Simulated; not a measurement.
# Y on W(100): change of the work function, part 2 of 6

Aim: the work function of W(100) at several coverages of Y (hollow site), and the dipole that each adsorbate carries.

Plane-wave DFT, PBE, built-in PAW (the session's first sound run).

So far, work function, upper face (eV): step 2 (the clean slab) 4.14.

**3. Adsorbate added, coverage 0.25 ML**

System of this step: YW20 (Y/W(100)). The cell holds 21 atoms: 20 W and 1 Y. Cell: a = 6.320 Å, b = 6.320 Å, c = 27.170 Å, α = 90.0°, β = 90.0°, γ = 90.0°. Vacuum lies along c.

The clean slab as it ended is repeated in the plane and the adsorbate is set on one face; the cell's size fixes the coverage, and the k-mesh shrinks with it to keep the sampling density about even. Adsorbate and upper layers relax, since the dipole depends on the height.

The input, input.yaml:

```yaml
crystal:
  lattice:
    - [6.32, 0.0, 0.0]
    - [0.0, 6.32, 0.0]
    - [0.0, 0.0, 27.1699701898]
  atoms:
    - { symbol: W, position: [0.0, 0.0, 0.3312480631] }
    - { symbol: W, position: [0.25, 0.25, 0.3894005008] }
    - { symbol: W, position: [0.0, 0.0, 0.4474402935] }
    - { symbol: W, position: [0.25, 0.25, 0.5079214076] }
    - { symbol: W, position: [0.0, 0.0, 0.5603940145] }
    - { symbol: W, position: [0.0, 0.5, 0.3312480631] }
    - { symbol: W, position: [0.25, 0.75, 0.3894005008] }
    - { symbol: W, position: [0.0, 0.5, 0.4474402935] }
    - { symbol: W, position: [0.25, 0.75, 0.5079214076] }
    - { symbol: W, position: [0.0, 0.5, 0.5603940145] }
    - { symbol: W, position: [0.5, 0.0, 0.3312480631] }
    - { symbol: W, position: [0.75, 0.25, 0.3894005008] }
    - { symbol: W, position: [0.5, 0.0, 0.4474402935] }
    - { symbol: W, position: [0.75, 0.25, 0.5079214076] }
    - { symbol: W, position: [0.5, 0.0, 0.5603940145] }
    - { symbol: W, position: [0.5, 0.5, 0.3312480631] }
    - { symbol: W, position: [0.75, 0.75, 0.3894005008] }
    - { symbol: W, position: [0.5, 0.5, 0.4474402935] }
    - { symbol: W, position: [0.75, 0.75, 0.5079214076] }
    - { symbol: W, position: [0.5, 0.5, 0.5603940145] }
    - { symbol: "Y", position: [0.25, 0.25, 0.6687519369] }
kpoints:
  mp_grid: { grid: [5, 5, 1] }
hamiltonian:
  xc: pbe
scf:
  occupations: { method: fermi_dirac, width: 0.1 }
  convergence: { dr2_threshold: 1.0e-08 }
efield:
  axis: 3
  dipole_correction: true
  ramp_position: 0.97
  ramp_width: 0.06
relax:
  f_tol: 0.02
  max_steps: 60
  constraints: [{ sites: [0, 1, 5, 6, 10, 11, 15, 16] }]
output:
  bader: true
  dos: { projected: true, e_range: [-8, 4] }
  write_potential: true
  write_density: true
  volumetric_format: npy
  elf: true
```

Launch:

```console
> dft run input.yaml --threads 4 --pin off --max-ram 12288MiB --backend cpu --events-out ev --progress --plain --runs-dir out
```

Numbers of over 12 decimals in the logs are rounded to 6 here.

The program printed:

```text
[...]
Crystal: 21 atoms, lattice volume = 1085.234 Å³
Basis set: ecut = 420 eV, 21255 PW (Γ), exchange–correlation on 90×90×384 points (8 copies of the dense FFT grid, shifted against one another)
Bands: 175, of which v1, the nominal top of the filled ones, is band 146 counted from 1 (145 counted from 0)
Symmetry: 8 space group operations
[...]
k-points: 6 of 25
[...]
SCF iter   1: F=—  HF=-211524.591443 eV  |F-HF|=—  |Δ(HF+E_count)|=         —  Δρ=1.37e-2  dr2=6.27e1  ethr=1.77e-3  p=0.605 e·Å  D=1.01e-1 V/Å  ΔV_dip=-2.74 eV  dr2_dipole=4.11e1  V_vac-E_F(+/−)=1.82/4.56 eV  ⟨swp⟩=10.0  Hψ=5318  notcnv=0
[...]
SCF iter  12: F=-211523.828459 eV  HF=-211523.828459 eV  |F-HF|=7.86e-10  |Δ(HF+E_count)|=   3.23e-9  Δρ=2.94e-7  dr2=3.25e-9  ethr=3.44e-12  p=0.336 e·Å  D=5.60e-2 V/Å  ΔV_dip=-1.52 eV  dr2_dipole=1.37e-10  V_vac-E_F(+/−)=2.72/4.25 eV  ⟨swp⟩=14.3  Hψ=7678  notcnv=0
SCF 1 converged in 12 iterations: F = -211523.828459 eV  dr2 = 3.25e-9
[...]
relax step   1: F+E_penalty+E_count = -211523.82845917 eV  Δ(F+E_penalty+E_count) = +0.000e0 eV  max|allowed force component| = 2.622e0 eV/Å  Δτ_max = 0.0000 Å  (12 SCF iters, accepted)
[...]
iter 1 solved again at ethr=4.14e-4 eV; its pass at ethr=3.10e-3 eV (dr2=1.21e0 eV) is discarded
SCF iter   1: F=—  HF=-211524.589693 eV  |F-HF|=—  |Δ(HF+E_count)|=         —  Δρ=4.39e-3  dr2=1.43e0  ethr=4.14e-4  p=0.336 e·Å  D=5.60e-2 V/Å  ΔV_dip=-1.52 eV  dr2_dipole=3.98e-1  V_vac-E_F(+/−)=2.75/4.27 eV  ⟨swp⟩=1.3  Hψ=3149  notcnv=0
[...]
eigensolver tolerance schedule calibrated: the retry pair's looser diagonalisation under-reported the residual by θ = 0.16 (0.18/decade); ethr = c·dr2/N_el runs at the constant in force after the calibration composes with the one it found (an armed cap, an earlier calibration), c = 3.1e-2
[...]
SCF iter   2: F=—  HF=-211524.525699 eV  |F-HF|=—  |Δ(HF+E_count)|=   6.40e-2  Δρ=2.19e-3  dr2=2.38e-1  ethr=1.54e-4  p=0.363 e·Å  D=6.05e-2 V/Å  ΔV_dip=-1.64 eV  dr2_dipole=5.56e-3  V_vac-E_F(+/−)=2.61/4.25 eV  ⟨swp⟩=3.3  Hψ=2249  notcnv=0
[...]
SCF iter  10: F=-211524.507171 eV  HF=-211524.507171 eV  |F-HF|=2.42e-9  |Δ(HF+E_count)|=   1.49e-8  Δρ=4.81e-7  dr2=7.54e-9  ethr=1.08e-12  p=0.369 e·Å  D=6.15e-2 V/Å  ΔV_dip=-1.67 eV  dr2_dipole=1.51e-9  V_vac-E_F(+/−)=2.57/4.24 eV  ⟨swp⟩=13.5  Hψ=7970  notcnv=0
SCF 2 converged in 10 iterations: F = -211524.507171 eV  dr2 = 7.54e-9
relax step   2: F+E_penalty+E_count = -211524.50717089 eV  Δ(F+E_penalty+E_count) = -6.787e-1 eV  max|allowed force component| = 2.704e0 eV/Å  Δτ_max = 0.1975 Å  (10 SCF iters, accepted)
[...]
SCF iter  10: F=-211525.057521 eV  HF=-211525.057521 eV  |F-HF|=5.82e-10  |Δ(HF+E_count)|=   1.33e-8  Δρ=4.23e-7  dr2=4.78e-9  ethr=1.33e-12  p=0.386 e·Å  D=6.43e-2 V/Å  ΔV_dip=-1.75 eV  dr2_dipole=6.95e-10  V_vac-E_F(+/−)=2.49/4.24 eV  ⟨swp⟩=11.3  Hψ=7361  notcnv=0
SCF 3 converged in 10 iterations: F = -211525.057521 eV  dr2 = 4.78e-9
[...]
relax step   3: F+E_penalty+E_count = -211525.05752058 eV  Δ(F+E_penalty+E_count) = -5.503e-1 eV  max|allowed force component| = 2.481e0 eV/Å  Δτ_max = 0.1951 Å  (10 SCF iters, accepted)
[...]
relax step   4: F+E_penalty+E_count = -211525.52054894 eV  Δ(F+E_penalty+E_count) = -4.630e-1 eV  max|allowed force component| = 1.963e0 eV/Å  Δτ_max = 0.1959 Å  (10 SCF iters, accepted)
[...]
relax step   5: F+E_penalty+E_count = -211525.85732384 eV  Δ(F+E_penalty+E_count) = -3.368e-1 eV  max|allowed force component| = 1.259e0 eV/Å  Δτ_max = 0.2000 Å  (10 SCF iters, accepted)
[...]
relax step   6: F+E_penalty+E_count = -211526.00794727 eV  Δ(F+E_penalty+E_count) = -1.506e-1 eV  max|allowed force component| = 4.410e-1 eV/Å  Δτ_max = 0.2000 Å  (10 SCF iters, accepted)
[...]
relax step   7: F+E_penalty+E_count = -211526.01762531 eV  Δ(F+E_penalty+E_count) = -9.678e-3 eV  max|allowed force component| = 1.283e-1 eV/Å  Δτ_max = 0.0241 Å  (8 SCF iters, accepted)
[...]
relax step   8: F+E_penalty+E_count = -211526.02041464 eV  Δ(F+E_penalty+E_count) = -2.789e-3 eV  max|allowed force component| = 6.918e-2 eV/Å  Δτ_max = 0.0113 Å  (9 SCF iters, accepted)
SCF iter   1: F=—  HF=-211526.020903 eV  |F-HF|=—  |Δ(HF+E_count)|=         —  Δρ=2.57e-4  dr2=6.27e-3  ethr=1.82e-5  p=0.351 e·Å  D=5.85e-2 V/Å  ΔV_dip=-1.59 eV  dr2_dipole=1.96e-3  V_vac-E_F(+/−)=2.65/4.24 eV  ⟨swp⟩=2.0  Hψ=1481  notcnv=0
[...]
SCF iter   8: F=-211526.020821 eV  HF=-211526.020821 eV  |F-HF|=2.62e-9  |Δ(HF+E_count)|=   4.71e-9  Δρ=2.42e-7  dr2=1.34e-9  ethr=3.44e-12  p=0.349 e·Å  D=5.82e-2 V/Å  ΔV_dip=-1.58 eV  dr2_dipole=5.83e-12  V_vac-E_F(+/−)=2.66/4.24 eV  ⟨swp⟩=11.3  Hψ=7265  notcnv=0
SCF 9 converged in 8 iterations: F = -211526.020821 eV  dr2 = 1.34e-9
relax step   9: F+E_penalty+E_count = -211526.02082127 eV  Δ(F+E_penalty+E_count) = -4.066e-4 eV  max|allowed force component| = 1.023e-2 eV/Å  Δτ_max = 0.0105 Å  (8 SCF iters, accepted)
NSCF: frozen V_eff on 6 k-points
[...]
SCF converged after 8 iterations
Free energy (F): -211526.020821 eV
[...]
Internal energy: -211525.256612 eV  (E = F + TS)
E sigma→0 (E₀):  -211525.638717 eV
Entropy (-TS):   -0.764209 eV (-36.391 meV/atom)
Fermi energy:    4.573084 eV
Dipole field:    D = 0.058188 V/Å  (p = 0.348973 e·Å, saw-weighted, corrected)
Work function:   Φ+ = 2.6592 eV   Φ− = 4.2401 eV
[...]
--- Forces (eV/Å), atoms counted from 1 ---
  atom   1  W      0.02033745     0.02033745     1.27628136
  atom   2  W     -0.00000000    -0.00000000    -1.29732776
  atom   3  W      0.01004996     0.01004996     0.00030067
  atom   4  W     -0.00000000     0.00000000    -0.00822862
  atom   5  W      0.00244127     0.00244127    -0.00067686
  atom   6  W      0.02033745    -0.02033745     1.27628136
  atom   7  W     -0.00000000    -0.00000000    -1.23156232
  atom   8  W      0.01004996    -0.01004996     0.00030067
  atom   9  W     -0.00000000    -0.00000000    -0.00065025
  atom  10  W      0.00244127    -0.00244127    -0.00067686
  atom  11  W     -0.02033745     0.02033745     1.27628136
  atom  12  W     -0.00000000     0.00000000    -1.23156232
  atom  13  W     -0.01004996     0.01004996     0.00030067
  atom  14  W      0.00000000    -0.00000000    -0.00065025
  atom  15  W     -0.00244127     0.00244127    -0.00067686
  atom  16  W     -0.02033745    -0.02033745     1.27628136
  atom  17  W     -0.00000000     0.00000000    -1.35066825
  atom  18  W     -0.01004996    -0.01004996     0.00030067
  atom  19  W      0.00000000     0.00000000     0.01022573
  atom  20  W     -0.00244127    -0.00244127    -0.00067686
  atom  21  Y      0.00000000    -0.00000000     0.00682391
  max |Σ_I F_I| component: 2.06e-5 eV/Å
--- Band table (eV; the first three rows and the last of 6) ---
  k-point 0: bands = [... 142 lower, 4.5493, 4.5864, 4.5987, 4.7331, 4.7397, 4.7397, 5.0637, 5.4713, ... 25 higher]
  k-point 1: bands = [... 142 lower, 4.5339, 4.6483, 4.6655, 4.6909, 4.7178, 5.1662, 5.1844, 5.2438, ... 25 higher]
  k-point 2: bands = [... 142 lower, 4.2801, 4.4111, 4.6120, 4.7178, 4.9440, 4.9763, 5.0077, 5.0653, ... 25 higher]
  k-point 5: bands = [... 142 lower, 4.2365, 4.2962, 4.3140, 4.3972, 4.4049, 4.4188, 4.5026, 4.6025, ... 25 higher]
--- Relaxed structure (9 steps of the walk, 9 accepted, 0 SCFs on fresh bases) ---
  F+E_penalty+E_count = -211526.02082127 eV   max|allowed force component| = 1.023e-2 eV/Å
  atoms:
    - { symbol: W, position: [0.0, 0.0, 0.3312480631] }
    - { symbol: W, position: [0.250000, 0.250000, 0.3894005008] }
    - { symbol: W, position: [0.000775911, 0.000775911, 0.447698] }
    - { symbol: W, position: [0.250000, 0.250000, 0.509229] }
    - { symbol: W, position: [-0.00886151, -0.00886151, 0.561968] }
    - { symbol: W, position: [0.0, 0.500000, 0.3312480631] }
    - { symbol: W, position: [0.250000, 0.75, 0.3894005008] }
    - { symbol: W, position: [0.000775911, 0.499224, 0.447698] }
    - { symbol: W, position: [0.250000, 0.75, 0.507747] }
    - { symbol: W, position: [-0.00886151, 0.508862, 0.561968] }
    - { symbol: W, position: [0.500000, 0.0, 0.3312480631] }
    - { symbol: W, position: [0.75, 0.250000, 0.3894005008] }
    - { symbol: W, position: [0.499224, 0.000775911, 0.447698] }
    - { symbol: W, position: [0.75, 0.250000, 0.507747] }
    - { symbol: W, position: [0.508862, -0.00886151, 0.561968] }
    - { symbol: W, position: [0.500000, 0.500000, 0.3312480631] }
    - { symbol: W, position: [0.75, 0.75, 0.3894005008] }
    - { symbol: W, position: [0.499224, 0.499224, 0.447698] }
    - { symbol: W, position: [0.75, 0.75, 0.506131] }
    - { symbol: W, position: [0.508862, 0.508862, 0.561968] }
    - { symbol: Y, position: [0.250000, 0.250000, 0.630966] }
--- Bader charges: 21 sites ---
  site symbol  charge [e]  shift [e]
     0      W     -0.0876     0.0000
     1      W      0.0651     0.0000
     2      W      0.0600     0.0000
     3      W      0.0472     0.0000
     4      W     -0.3041     0.0000
     5      W     -0.0876     0.0000
     6      W      0.0561     0.0000
     7      W      0.0600     0.0000
     8      W      0.0387     0.0000
     9      W     -0.3041     0.0000
    10      W     -0.0876     0.0000
    11      W      0.0561     0.0000
    12      W      0.0600     0.0000
    13      W      0.0387     0.0000
    14      W     -0.3041     0.0000
    15      W     -0.0876     0.0000
    16      W      0.0663     0.0000
    17      W      0.0600     0.0000
    18      W      0.0299     0.0000
    19      W     -0.3041     0.0000
    20      Y      0.9289     0.0000
  estimated error of the sums over rays = 6.2e-4 e
```

Wall time 8.4 min (4 threads of Intel Xeon Platinum 8259CL at 2.50GHz (Skylake/Cascade Lake), shared host); peak memory 4.1 GiB; 33 min of CPU time.

The steps of the relaxation:

```tsv
step	energy less that of the first step (eV)	largest force component (eV/Å)
1	0.0000	2.6225
2	-0.6787	2.7042
3	-1.2291	2.4815
4	-1.6921	1.9627
5	-2.0289	1.2591
6	-2.1795	0.4410
7	-2.1892	0.1283
8	-2.1920	0.0692
9	-2.1924	0.0102
```

The run keeps the 8 symmetry operations that it works with, so distortions that break them were not tested.

The atoms that moved most (Å):

```tsv
atom	dx	dy	dz	length
Y21	0.000	0.000	-1.027	1.027
W20	0.056	0.056	0.043	0.090
W15	0.056	-0.056	0.043	0.090
W10	-0.056	0.056	0.043	0.090
W5	-0.056	-0.056	0.043	0.090
W19	0.000	0.000	-0.049	0.049
W4	0.000	0.000	0.036	0.036
W3	0.005	0.005	0.007	0.010
```

The relaxed structure:

```xyz
21
Lattice="6.3200 0.0000 0.0000 0.0000 6.3200 0.0000 0.0000 0.0000 27.1700" Properties=species:S:1:pos:R:3
W     0.0000    0.0000    9.0000
W     1.5800    1.5800   10.5800
W     0.0049    0.0049   12.1639
W     1.5800    1.5800   13.8357
W    -0.0560   -0.0560   15.2687
W     0.0000    3.1600    9.0000
W     1.5800    4.7400   10.5800
W     0.0049    3.1551   12.1639
W     1.5800    4.7400   13.7955
W    -0.0560    3.2160   15.2687
W     3.1600    0.0000    9.0000
W     4.7400    1.5800   10.5800
W     3.1551    0.0049   12.1639
W     4.7400    1.5800   13.7955
W     3.2160   -0.0560   15.2687
W     3.1600    3.1600    9.0000
W     4.7400    4.7400   10.5800
W     3.1551    3.1551   12.1639
W     4.7400    4.7400   13.7516
W     3.2160    3.2160   15.2687
Y     1.5800    1.5800   17.1433
```

Numbers from this step:

```
energy at zero smearing        : -211525.6387 eV
work function, upper face      : 2.659 eV
work function, lower face      : 4.240 eV
dipole along the normal        : 0.3490 e·Å
step between the vacuum levels : -1.581 eV
```

Running mean over 1.58 Å of the planar mean; the ramp of the sawtooth is left out. Electron's electrostatic potential energy less the Fermi level against z:

```tsv
z (Å)	electron's electrostatic potential energy less the Fermi level (eV)
3.5	4.24
4.0	4.24
4.5	4.24
5.0	4.23
5.5	4.21
6.0	4.15
6.5	3.96
7.0	3.40
7.5	1.72
8.0	-2.56
8.5	-7.96
9.0	-11.3
9.5	-12.1
10.0	-12.3
10.5	-12.5
11.0	-12.6
11.5	-12.6
12.0	-12.5
12.5	-12.3
13.0	-12.1
13.5	-12.4
14.0	-13.1
14.5	-13.4
15.0	-12.7
15.5	-10.5
16.0	-6.49
16.5	-2.65
17.0	-0.929
17.5	-0.148
18.0	0.924
18.5	1.93
19.0	2.40
19.5	2.56
20.0	2.62
20.5	2.64
21.0	2.65
21.5	2.66
22.0	2.66
22.5	2.66
23.0	2.66
23.5	2.66
24.0	2.66
```

The density of states has structure finer than the step of the table below, so its rows give means over 0.25 eV, whole bins alone (the curve runs from -8 to 1.98 eV). Peaks (eV: height): -4.060: 52.8, -3.790: 48.1, -3.010: 45.3, -2.770: 47.1, -2.200: 44.4, -0.600: 46.8, 1.110: 63.9.

The density of states by energy, zero at the Fermi level; means over each step:

```tsv
energy (eV)	density of states (states/eV a cell)
-7.75	1.92
-7.50	0.900
-7.25	0.615
-7.00	1.74
-6.75	4.73
-6.50	1.38
-6.25	5.69
-6.00	4.78
-5.75	6.69
-5.50	8.82
-5.25	10.6
-5.00	18.7
-4.75	12.4
-4.50	12.9
-4.25	23.2
-4.00	27.8
-3.75	21.9
-3.50	7.26
-3.25	16.8
-3.00	26.5
-2.75	21.3
-2.50	30.3
-2.25	30.7
-2.00	20.2
-1.75	25.4
-1.50	23.4
-1.25	24.2
-1.00	11.5
-0.75	19.6
-0.50	25.5
-0.25	20.9
0.00	26.9
0.25	17.4
0.50	15.2
0.75	18.6
1.00	26.5
1.25	24.4
1.50	27.3
1.75	27.1
```

Projected DOS per atom over height of the atomic layer and energy from the Fermi level. Layers: W4 W4 W4 W4 W4 Y from below.

Ten even steps from '_' (0.00 states/eV) to '@' (2.32 states/eV), each cell a mean:
```
**++====--%%
##==++--==++
++::==..++**
==..::..==**
@@..::..++##
%%--..--##**
--::..::====
++====--++==
++====--++::
##++**++**..
==**++**==__
::==--==--__
::==--==::__
++++++++==..
..::----::__
..--++--..__
__::--::____
__......____
____________
____________
____________
____________
```
Columns: height of the atomic layer (Å) from 9 to 17.1 (not evenly spaced); rows upwards: energy from the Fermi level (eV) from -7.96 to 1.95.

ELF in the ca plane at fractional y = 0.250, with atoms of W and Y within 0.2 Å of it. It is the smooth field of the valence electrons, not physical close to the nuclei.

Values, 9 rows by 16 columns, each cell a mean:
```
0.41 0.41 0.25 0.41 0.43 0.25 0.36 0.41 0.46 0.25 0.12 0.05 0.01 0.00 0.00 0.00
0.40 0.35 0.55 0.35 0.33 0.53 0.40 0.34 0.25 0.17 0.06 0.01 0.00 0.00 0.00 0.00
0.39 0.35 0.49 0.34 0.30 0.49 0.41 0.33 0.22 0.14 0.04 0.01 0.00 0.00 0.00 0.00
0.41 0.39 0.29 0.39 0.42 0.29 0.34 0.40 0.42 0.26 0.11 0.04 0.01 0.00 0.00 0.00
0.41 0.44 0.30 0.46 0.45 0.31 0.42 0.46 0.36 0.14 0.10 0.09 0.03 0.00 0.00 0.00
0.41 0.36 0.42 0.36 0.39 0.40 0.35 0.41 0.46 0.61 0.10 0.08 0.05 0.01 0.00 0.00
0.37 0.34 0.42 0.34 0.28 0.43 0.42 0.24 0.68 0.72 0.19 0.07 0.05 0.01 0.00 0.00
0.40 0.36 0.52 0.35 0.36 0.49 0.38 0.36 0.55 0.71 0.13 0.08 0.05 0.01 0.00 0.00
0.41 0.43 0.27 0.45 0.45 0.28 0.40 0.47 0.31 0.17 0.09 0.09 0.03 0.00 0.00 0.00
```
Columns run along c (16.0 Å, from fractional 0.30 to 0.89 of the cell), rows up along a (6.3 Å). Atoms in or near the plane, at fractional coordinates: W at (0.39, 0.25), W at (0.51, 0.25), W at (0.39, 0.75), W at (0.51, 0.75), Y at (0.63, 0.25).

Electrostatic potential energy in the ca plane at fractional y = 0.250, with atoms of W and Y within 0.2 Å of it. With pseudopotentials it is smooth inside the atoms' cores, unlike the true potential.

Ten even steps from '0' (-58 eV) to '9' (9 eV), each cell a mean:
```
99999988999999988999999999999999999999999999
99998766789998766899999999999999999999999999
99997311479986312589999999999999999999999999
99985100269984000279999999999999999999999999
99985100269984000279999999999999999999999999
99997312479986312589999999999999999999999999
99998766789998766899999999999999999999999999
99999988999999989999999999999999999999999999
99999999999999999999999999999999999999999999
99999878899999878899999877889999999999999999
99998534689997534689998534588999999999999999
99986200379985200379986201368999999999999999
99985000168984000269985100168999999999999999
99986200379986200379986201368999999999999999
99998534689998534689998544688999999999999999
99999878899999888899999877889999999999999999
99999999999999999999999999999999999999999999
```
Columns run along c (16.0 Å, from fractional 0.30 to 0.89 of the cell; values clipped at the 3rd and 97th percentile), rows up along a (6.3 Å). Atoms in or near the plane, at fractional coordinates: W at (0.39, 0.25), W at (0.51, 0.25), W at (0.39, 0.75), W at (0.51, 0.75), Y at (0.63, 0.25).

Valence density in the ca plane at fractional y = 0.250, with atoms of W and Y within 0.2 Å of it. It is the smooth field of the valence electrons, not physical close to the nuclei.

Ten even steps from '0' (0.0 e/Å³) to '9' (5.0 e/Å³), each cell a mean:
```
00000000000000000000000000000000000000000000
00000111100000111100000000000000000000000000
00001477310001576200000000000000000000000000
00002899610003899510000000000000000000000000
00002899610003899510000000000000000000000000
00001476310001576200000000000000000000000000
00000111100000111000000000000000000000000000
00000000000000000000000000000000000000000000
00000000000000000000000000000000000000000000
00000000000000000000000000000000000000000000
00001243200001243100000133100000000000000000
00001699510002799410001466410000000000000000
00002899610002899610001577510000000000000000
00001699510002699410001466410000000000000000
00000243100001243100000133100000000000000000
00000000000000000000000000000000000000000000
00000000000000000000000000000000000000000000
```
Columns run along c (16.0 Å, from fractional 0.30 to 0.89 of the cell), rows up along a (6.3 Å). Atoms in or near the plane, at fractional coordinates: W at (0.39, 0.25), W at (0.51, 0.25), W at (0.39, 0.75), W at (0.51, 0.75), Y at (0.63, 0.25).

The relaxation took 9 steps and lowered the energy by 2.2 eV; the largest force on the free atoms ends at 0.010 eV/Å.

By hand: a sheet of dipoles makes a step −p/(ε₀A) in the electron's potential. With e/ε₀ = 180.95 V·Å, p = 0.3490 e·Å and A = 39.94 Å², that is −180.95 × (0.3490) / 39.94 = -1.581 eV, and the two vacuum levels of the run differ by -1.581 eV.

The covered face has 2.66 eV, -1.48 eV against the clean one; the bare back face has moved by -0.01 eV, a measure of how thin the slab is.

[end of part 2 of 6]

[Logs are printed without paths, hosts, clocks, repeated set-up lines and the standing remarks that a program may print on its own settings, such as how far it seeks lower states.]

[Hosts, paths, dates, database ids (printed as entryN), source tags and the programs' standing remarks are cut or masked in the printed files.]

[Maps of the electrostatic potential energy from the program leave out the sawtooth potential of an applied field or a dipole correction, so their vacuum need not be flat; planar profiles and work functions include it.]

[The density of states shown here was stored with 400 of the rows of the run's finer table, so its peaks can read low, often by over a quarter, or be missed, and its means over a window can be off by a tenth or more.]
